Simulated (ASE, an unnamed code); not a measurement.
# 2H-MoTe2/1T-ZrS2 heterobilayer (75 atoms): cost and accuracy of settings, part 3 of 3

Aim: see how far forces, energy and gap of 2H-MoTe2/1T-ZrS2 heterobilayer (75 atoms) move when the settings change, and what each change costs. A setting counts as converged where the r.m.s. difference of forces stays under 1 % of the r.m.s. force.

unnamed code; Kohn-Sham DFT, PBE+D3(BJ), PAW (set soft_2, large core), plane waves.

The cell: 13 Mo, 26 Te, 12 Zr and 24 S. Beside vacuum, support functions can miss their usual error bounds without a warning. Sampling is at Γ alone, for a cell whose shortest periodic width is 11 Å. No spin–orbit coupling is included.

So far. Step 7 (RPW86 exchange with PBE correlation+rVV10): Forces differ from the reference by 212 meV/Å r.m.s., 139 % of their size; the level spacing by +0.0056 eV. Step 8 (Cutoff 350 eV): Forces differ from the reference by 0.74 meV/Å r.m.s., 0.49 % of their size, within a tolerance of 1 %; the energy by +3.3 meV/atom.

### Step 10. The reference in detail

With the settings judged, the reference run is read for its physics.

Length of the force by element:

```tsv
element	coordination	atoms	mean length of the force (eV/Å)	spread	least	most
Mo	all	13	0.322	0.139	0.0863	0.600
S	all	24	0.164	0.0905	0.0509	0.494
Te	all	26	0.261	0.120	0.0683	0.534
Zr	all	12	0.207	0.0863	0.0893	0.398
```

Löwdin charges by element (they lack the spilled electrons, 0.054 e an atom on average):

```tsv
element	coordination	atoms	mean charge (e)	spread	least	most
Mo	all	13	-0.0568	0.0042	-0.0664	-0.0515
S	all	24	-0.359	0.0172	-0.385	-0.329
Te	all	26	0.141	0.0185	0.112	0.175
Zr	all	12	0.814	0.004	0.807	0.821
```

By region:

```tsv
region	atoms	mean length of the force (eV/Å)
layer 1	39	0.282
layer 2	36	0.178
```

Bader charges by element:

```tsv
element	coordination	atoms	mean Bader charge (e)	spread	least	most
Mo	all	13	0.58	0.0024	0.575	0.583
S	all	24	-1.07	0.0137	-1.08	-1.05
Te	all	26	-0.267	0.0209	-0.291	-0.233
Zr	all	12	2.08	0.0021	2.08	2.09
```

States in the cell by windows of 0.5 eV, zero at the Fermi level; the larger projections on atomic orbitals stand beside the total:

```tsv
from (eV)	to (eV)	total	layer 1	layer 2	Te p	S p	Mo d	Zr d
-10	-5.5	0.0	0.0	0.0	0.0	0.0	0.0	0.0
-5.5	-5	19.7	13.0	6.5	9.5	4.1	1.9	1.6
-5	-4.5	15.6	11.5	4.0	8.4	2.8	2.7	1.0
-4.5	-4	37.3	10.6	26.4	7.2	18.6	3.1	5.9
-4	-3.5	33.8	7.0	26.5	4.1	18.7	2.6	6.5
-3.5	-3	45.3	27.9	16.9	16.3	11.1	8.4	5.3
-3	-2.5	41.2	15.4	25.3	9.2	19.4	5.8	5.0
-2.5	-2	30.2	16.3	13.5	9.1	11.5	6.7	1.7
-2	-1.5	32.2	19.1	12.6	11.5	12.3	6.8	0.2
-1.5	-1	28.3	21.1	6.7	11.3	6.4	9.0	0.2
-1	-0.5	28.3	24.2	3.8	11.1	3.4	12.5	0.3
-0.5	0	14.3	13.5	0.5	4.3	0.3	8.9	0.3
0	0.5	5.9	0.3	5.5	0.1	1.1	0.2	4.1
0.5	1	5.2	0.1	4.9	0.0	0.2	0.0	4.7
1	1.5	36.4	13.4	21.8	3.5	4.6	9.5	17.0
1.5	2	31.3	24.1	6.2	7.7	1.6	15.8	4.4
2	2.5	38.3	22.1	14.7	8.5	2.3	12.5	12.3
2.5	3	26.8	9.0	16.8	4.4	2.4	4.5	13.9
```

Between -26 and -10 eV lie 100 more states.

The stored curve holds about 426 of the 626 electrons; the rest, give or take the few that broadening carries across the Fermi level, lie in deeper levels below its range.

The levels nearest the highest filled one (over half full), pooled over k-points and spins:

```tsv
level less the highest filled one (eV)	occupation
-0.0319	1.97
-0.0268	1.97
-0.0203	1.97
-0.0132	1.96
-0.009	1.96
0	1.95
0.337	0.09
0.351	0.069
0.357	0.061
0.916	0
0.920	0
1.27	0
```

Planar average of the electrostatic potential energy along the normal, with the Fermi level as zero, after a running mean with a triangular window 4 Å wide at its base:

```tsv
height (Å)	potential energy (eV)
0.0	5.17
0.7	5.13
1.3	5.09
2.1	5.05
2.7	5.02
3.4	4.95
4.0	4.79
4.8	3.87
5.4	2.08
6.1	-1.24
6.7	-4.03
7.4	-6.86
8.2	-8.41
8.8	-8.97
9.5	-8.30
10.1	-7.04
10.9	-4.24
11.5	-1.61
12.2	0.55
12.8	0.43
13.5	-2.44
14.1	-5.55
14.9	-8.39
15.5	-9.00
16.2	-6.99
17.0	-3.28
17.6	0.15
18.3	3.29
18.9	4.72
19.6	5.32
20.2	5.36
21.0	5.33
21.6	5.29
22.3	5.25
22.9	5.22
23.7	5.18
```

Electrostatic potential energy in the ca plane at fractional y = 0.420, with atoms of Mo and Te and Zr and S within 0.2 Å of it. With pseudopotentials it is smooth inside the atoms' cores, unlike the true potential.

Values in eV, 13 rows by 16 columns, each cell a mean:
```
  7   2 -20 -19   3 -10 -21  -9   6  -4   0   4  -1   4   8   8
  7   6   0   1   4   3  -2   4   3 -29 -18   4   6   7   8   8
  7   6   3   4   5   5   3   5   6  -7  -7  -7   4   7   8   8
  7   5  -6  -5  -1  -1  -9   2   7   4 -23 -36  -4   7   8   8
  7   6   0   0  -4  -1  -1   4   7   5 -11 -21  -2   6   8   8
  7   7   5   5   5   5   5   6   7   7   4  -1 -27  -9   7   8
  7   7   5   3  -6   0   4   6   7   6   5   1 -20  -4   8   8
  7   7   6  -4 -36 -21   5   6   4 -20 -10   4   5   7   8   8
  7   6   1  -2 -19  -8   0   5   4 -23 -13   2   6   7   8   8
  7   5 -17 -13   3  -3 -22  -1   7   3 -14 -25  -1   7   8   8
  7   6  -4  -4 -14  -6  -7   3   7   4 -22 -34  -4   7   8   8
  7   6   4   0 -24  -9   3   6   7   6   0  -4 -13   0   8   8
  7   4 -17 -15   1  -7 -20  -4   7   7   5   0 -30 -13   7   8
```
Columns run along c (16.0 Å, from fractional 0.18 to 0.85 of the cell; values clipped at the 3rd and 97th percentile), rows up along a (12.7 Å). Atoms in or near the plane, at fractional coordinates: Mo at (0.37, 0.41), Te at (0.44, 0.97), Te at (0.29, 0.97), Zr at (0.65, 0.21), S at (0.58, 0.37), S at (0.71, 0.54), Zr at (0.65, 0.71), S at (0.58, 0.87), S at (0.71, 0.04).

Valence density in the ca plane at fractional y = 0.420, with atoms of Mo and Te and Zr and S within 0.2 Å of it. It is the smooth field of the valence electrons, not physical close to the nuclei.

Ten steps, logarithmic in the rise over the least value, from '0' (0.0 e/Å³) to '9' (6.1 e/Å³), each cell a mean:
```
00013442334333443234431112333222345542100000
00012444444333344444421235555432222211000000
00001233333322333333211356556532111000000000
00000112222222222221111246566532111100000000
00000122222222222222111134555443221110000000
00001233333322333333210012334677532110000000
00012344444333444444311001126888852100000000
00001234444444444443210001125888752110000000
00001223333344333332110001123566544321000000
00000112222222222221100001111223456553100000
00000112222222222221100000111123565564210000
00000122222222222221100000111123565564200000
00000122233566533221100112333223445542100000
00000112235899853221101235555432222211000000
00000112236899853221101356556532111000000000
00001123334677643332111356566532111100000000
00001344444333344443211234555443221110000000
00012344444333344444321112334677632110000000
00012344444333444444321001126888852100000000
00001234444566544443210001125888752110000000
00000122334688643322100001123466544321000000
00001123334566543322100001111223456653100000
00012344444444444444311000111123565564210000
00013443344333444334431001111123565564210000
```
Columns run along c (16.0 Å, from fractional 0.18 to 0.85 of the cell), rows up along a (12.7 Å). Atoms in or near the plane, at fractional coordinates: Mo at (0.37, 0.41), Te at (0.44, 0.97), Te at (0.29, 0.97), Zr at (0.65, 0.21), S at (0.58, 0.37), S at (0.71, 0.54), Zr at (0.65, 0.71), S at (0.58, 0.87), S at (0.71, 0.04).

Mean Löwdin charges: Mo -0.06, S -0.36, Te +0.14, Zr +0.81 e (they miss 0.65 % of the electrons, so they add up to more than the cell's charge). Mean Bader charges: Mo +0.58, S -1.07, Te -0.27, Zr +2.08 e. Just under the Fermi level the largest share is Mo d (63 % of the projected weight), just over it Zr d (72 % of the projected weight). The potential slopes across the vacuum by 0.056 eV/Å: the slab bears a dipole, and with periodic images along the normal there is no flat vacuum level to read.

### Step 11. Distances and neighbours

These statistics describe the geometry on which the runs were made.

Normalised to the volume that the atoms fill. g(r), total and by pair (bins of 0.2 Å):

```tsv
r (Å)	total	Te-Te	Te-S	Te-Mo	Te-Zr	S-S	S-Mo
2.50	2.51	0.00	0.00	0.00	0.00	0.00	0.00
2.70	2.50	0.00	0.00	20.53	0.00	0.00	0.00
2.90	0.00	0.00	0.00	0.00	0.00	0.00	0.00
3.10	0.00	0.00	0.00	0.00	0.00	0.00	0.00
3.30	0.06	0.00	0.28	0.00	0.00	0.00	0.00
3.50	2.64	13.17	0.42	0.00	0.00	2.32	0.00
3.70	2.48	1.03	0.31	0.00	0.00	16.20	0.00
3.90	0.08	0.00	0.35	0.00	0.00	0.00	0.00
4.10	0.10	0.00	0.44	0.00	0.00	0.00	0.00
4.30	0.08	0.00	0.34	0.00	0.00	0.00	0.00
4.50	1.83	0.00	0.31	7.70	0.00	0.00	0.00
4.70	0.10	0.00	0.38	0.00	0.09	0.00	0.00
4.90	0.12	0.00	0.22	0.00	0.62	0.00	0.00
5.10	1.24	6.00	0.36	0.00	0.73	3.12	0.32
5.30	0.17	0.00	0.26	0.00	0.37	0.00	0.60
5.50	0.21	0.00	0.28	0.00	0.83	0.00	0.49
5.70	2.18	0.00	0.19	9.41	0.19	0.00	0.58
5.90	0.28	0.00	0.30	0.00	0.61	0.00	0.48
6.10	0.91	4.08	0.23	0.00	0.57	0.00	0.51
6.30	1.24	0.00	0.48	0.00	0.37	8.22	0.42
6.50	0.20	0.00	0.40	0.00	0.50	0.00	0.45
6.70	0.27	0.00	0.47	0.00	0.52	0.00	0.52
6.90	0.25	0.00	0.62	0.00	0.22	0.00	0.39
7.10	1.21	6.10	0.56	0.00	0.46	0.00	0.46
7.30	0.72	0.00	0.55	0.00	0.59	3.06	0.32
7.50	0.91	0.00	0.67	5.35	0.22	0.00	0.34
7.70	0.80	0.00	0.53	0.00	0.42	0.00	0.46
7.90	0.58	2.42	0.61	0.00	0.44	0.00	0.44
```

Bonds by pair of elements; cutoffs follow the first minimum of g(r), held within bounds set by covalent radii, and pairs that aren't listed don't count as bonded:

```tsv
pair A-B	cutoff (Å)	bonds	mean length (Å)	spread (Å)	shortest (Å)	B about A	A about B
Te-Mo	3.42	78	2.71	0.014	2.68	3	6
S-Zr	3.28	72	2.57	0.014	2.54	3	6
```

How many atoms have how many bonded neighbours:

```tsv
element	mean	3	6
Mo	6	0	13
S	3	24	0
Te	3	26	0
Zr	6	0	12
```

Bond angles, per cent of each kind in bins of 5°:

```tsv
angle (°)	Te-Mo-Te	S-Zr-S	Mo-Te-Mo	Zr-S-Zr
75–80	1.0	0.0	1.3	0.0
80–85	59.0	0.0	98.7	0.0
85–90	0.0	40.6	0.0	2.8
90–95	0.0	39.4	0.0	97.2
95–100	0.0	0.0	0.0	0.0
100–105	0.0	0.0	0.0	0.0
105–110	0.0	0.0	0.0	0.0
110–115	0.0	0.0	0.0	0.0
115–120	0.0	0.0	0.0	0.0
120–125	0.0	0.0	0.0	0.0
125–130	0.0	0.0	0.0	0.0
130–135	0.5	0.0	0.0	0.0
135–140	39.5	0.0	0.0	0.0
140–145	0.0	0.0	0.0	0.0
145–150	0.0	0.0	0.0	0.0
150–155	0.0	0.0	0.0	0.0
155–160	0.0	0.0	0.0	0.0
160–165	0.0	0.0	0.0	0.0
165–170	0.0	0.0	0.0	0.0
170–175	0.0	0.0	0.0	0.0
175–180	0.0	20.0	0.0	0.0
```

Bond angles (no mean is given where the spread exceeds 20°):

```tsv
angle	count	mean (°)	spread (°)
Te-Mo-Te	195	-	-
S-Zr-S	180	-	-
Mo-Te-Mo	78	80.8	0.4
Zr-S-Zr	72	90.9	0.4
```

First main peaks of g(r), for some of the pairs, lie near 3.53 Å (Te-Te), 2.72 Å (Te-Mo) and 3.65 Å (S-S). Counting bonds as in the table, all Mo atoms have 6, all S atoms have 3, all Te atoms have 3 and all Zr atoms have 6 bonded neighbours.

The surroundings of Mo25, which bears the longest force, nearest first, numbered as they follow in the input and with coordinates relative to it.

```tsv
atom	x	y	z	distance (Å)	bonds	Löwdin charge (e)	Fx	Fy	Fz (eV/Å)
Mo25	0.00	0.00	0.00	0.00	6	-0.05	0.117	-0.034	-0.588
Te17	-1.95	0.56	1.77	2.69	3	0.16	-0.119	-0.002	0.396
Te29	1.47	1.39	1.78	2.70	3	0.15	-0.070	0.160	0.303
Te26	0.51	-1.98	1.77	2.70	3	0.16	-0.116	0.024	0.405
Te18	-1.95	0.54	-1.83	2.73	3	0.12	0.153	0.161	-0.014
Te27	0.51	-1.97	-1.82	2.73	3	0.12	-0.084	0.004	0.038
Te30	1.49	1.42	-1.82	2.75	3	0.12	-0.319	-0.059	-0.066
Mo16	-2.42	2.53	-0.02	3.51	6	-0.06	-0.169	-0.093	-0.265
Mo34	3.41	0.83	-0.03	3.51	6	-0.06	0.252	0.190	0.040
Mo13	-3.41	-0.86	-0.02	3.52	6	-0.06	-0.009	0.064	-0.057
Mo28	0.97	3.39	-0.01	3.52	6	-0.05	0.298	-0.108	-0.116
Mo31	2.45	-2.53	0.00	3.52	6	-0.06	0.084	-0.229	-0.390
Mo22	-0.98	-3.39	-0.01	3.52	6	-0.05	0.093	0.139	-0.232
```

The column of bonds counts only the pairs Te-Mo within 3.42 Å, S-Zr within 3.28 Å; other neighbours, such as metal atoms beside each other in a compound, aren't counted, and periodic images can show an atom twice.

### Step 12. Results

- free energy per atom: -3532.6522 eV/atom
- r.m.s. force component: 0.1519 eV/Å
- spacing of highest filled and lowest empty level: 0.3374 eV
- wall time of the 7 DFT runs: 34 min

Tightening the reference moves its forces by 0.62 % with a cutoff of 500 eV and 3.0 % with cutting off the images along the normal, so it isn't converged in the treatment of images. No finished run tests a denser k-mesh on its own, so convergence there is open, and in a cell without a clear gap sampling can be the largest error. Of the other numerical variants, cutoff 350 eV (0.49 %) and support functions medium (0.96 %) stay within 1 % of the reference. Among the changes of functional, dispersion, potentials or spin set against this reference, functional RPBE+D3(BJ) moves the forces most, by 426 meV/Å r.m.s. (280 %). At 75 atoms the run with support functions medium takes roughly 1.5 times the time of plane waves (whose run also made extra analyses, so the like-for-like ratio is larger), in 26 SCF cycles against 16. Differences between support functions and plane waves include what basis error the plane-wave run still has.

In the run with isolated slab (cell lengthened by the program): the potential stands 5.71 eV above the highest filled level over the upper face and 5.04 eV under the lower one, a reading of the ionisation potential at this level on the run's k-points; the difference is the slab's dipole. In the reference run: between filled and empty levels lie 0.337 eV at Γ alone; the mesh holds the band edges only if they fold onto it, so the gap at this level can be narrower or closed. 5 levels are partly filled, by over 2 %, under the smearing. Counting bonds as in the table, all Mo atoms have 6, all S atoms have 3, all Te atoms have 3 and all Zr atoms have 6 bonded neighbours.

Caveats: The geometry was built by rule, was displaced at random and isn't relaxed at this level: its force components are 0.15 eV/Å r.m.s. The slab bears a dipole and has periodic images along its normal, so a spurious field crosses the vacuum.

Wall times in the study that this comes from, which may hold more runs than are used here (Zr12Te26Mo13S24, 75 atoms), on shared hosts:

| program | run | level | k-mesh | cutoff | hardware | runs | wall time |
| --- | --- | --- | --- | --- | --- | --- | --- |
| ASE | building the cell | – | – | – | 1 thread of Intel Xeon at 2.80GHz (Skylake/Cascade Lake) | 1 | 2.1 s |
| unnamed code | SCF and DOS | PBE+D3(BJ) | 1×1×1 | 420 eV | 4 threads of Arm Neoverse N1 | 2 | 4.8 to 7.7 min each |
| unnamed code | SCF and DOS | PBE+D3(BJ), medium-accuracy support functions | 1×1×1 | 420 eV | 4 threads of Arm Neoverse N1 | 1 | 12 min |
| unnamed code | SCF and DOS | PBE+D3(BJ) | 1×1×1 | 500 eV | 4 threads of Arm Neoverse N1 | 1 | 2.8 min |
| unnamed code | SCF and DOS | RPBE+D3(BJ) | 1×1×1 | 420 eV | 4 threads of Arm Neoverse N1 | 1 | 2 min |
| unnamed code | SCF and DOS | – | 1×1×1 | 420 eV | 4 threads of Arm Neoverse N1 | 1 | 3.2 min |
| unnamed code | SCF and DOS | PBE+D3(BJ) | 1×1×1 | 350 eV | 4 threads of Arm Neoverse N1 | 1 | 98 s |

[Logs are printed without paths, hosts, clocks, repeated set-up lines and the standing remarks that a program may print on its own settings, such as how far it seeks lower states.]

[Hosts, paths, dates, database ids (printed as entryN), source tags and the programs' standing remarks are cut or masked in the printed files.]
